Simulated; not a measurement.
# 1T-BiSI bilayer, like faces together: dipole of the cell against applied field, fitted and tested on a withheld row

System: 1T-BiSI bilayer, like faces together, 2 I, 2 Bi and 2 S in the cell. Cell as run: a = 4.081, b = 4.081, c = 27.412 Å, angles 90.0, 90.0, 120.0°, 6 atoms. From the study “1T-BiSI bilayer (like faces together) in a perpendicular field”.

Method: plane-wave DFT, PBEsol-D3(BJ), built-in PAW; response to a field along the normal, atoms held. The program's warnings: xc potential rough in thin density. Semilocal functionals give gaps that are too small, and excitons are not included. The field series itself is without spin-orbit coupling.

The table, with one value held back:

```
applied field (V/Å)  dipole of the cell (e·Å)
              -0.25                   -0.2254
              -0.03                   -0.0326
                  0                   -0.0063
               0.03                    0.0200
               0.15                         ?
               0.25                    0.2128
```

**Question.** Choose a law, fit it, and give the withheld dipole of the cell (applied field = 0.15 V/Å).

**Law.** In a weak field the induced dipole is proportional to the field, so the points should lie on a straight line whose intercept is the permanent dipole. In symbols, p = c0 + c1 F, with dipole of the cell in e·Å.

**Fit.** Least squares on 5 rows: the means are 0 for F and -0.0063 for the value; the sums about the means are Sxx = 0.1268 and Sxy = 0.111128. So c1 = Sxy/Sxx = 0.876404 and c0 = -0.0063 − c1 × 0 = -0.0063.

```
applied field (V/Å)  computed       fit  computed − fit
              -0.25   -0.2254  -0.22540         0.00000
              -0.03   -0.0326  -0.03259        -0.00001
                  0   -0.0063  -0.00630         0.00000
               0.03    0.0200   0.01999         0.00001
               0.25    0.2128   0.21280         0.00000
```

The slope, 0.876 e Å²/V, is the response of the cell; times 14.40 eV Å it is a polarisability volume α of 12.6 Å³. Over the cell's area of 14.42 Å², 4πα/A = 11 Å, which in a slab model is d (1 − 1/ε).

**Prediction.** At applied field = 0.15 V/Å the law predicts 0.12516 e·Å. The computed value is 0.1251 e·Å, within one unit of its last digit of the prediction. The row lies between fitted rows, so this is an interpolation. The miss is of the size of the rounding of the printed values.

Measured cost of this study's runs, whether or not they are used above (PBEsol-D3(BJ), BiSI, 6 atoms, k-mesh 12×12×1, cutoff 420 eV), all on 4 threads of Intel Xeon 6975P-C (Granite Rapids), shared host:

| run | runs | wall time |
| --- | --- | --- |
| SCF, bands and DOS | 2 | 17 s each |
| SCF and bands | 4 | 9.9 to 11 s each |

[Logs are printed without paths, hosts, clocks, repeated set-up lines and the standing remarks that a program may print on its own settings, such as how far it seeks lower states.]

[Hosts, paths, dates, database ids (printed as entryN), source tags and the programs' standing remarks are cut or masked in the printed files.]

[Maps of the electrostatic potential energy from the program leave out the sawtooth potential of an applied field or a dipole correction, so their vacuum need not be flat; planar profiles and work functions include it.]
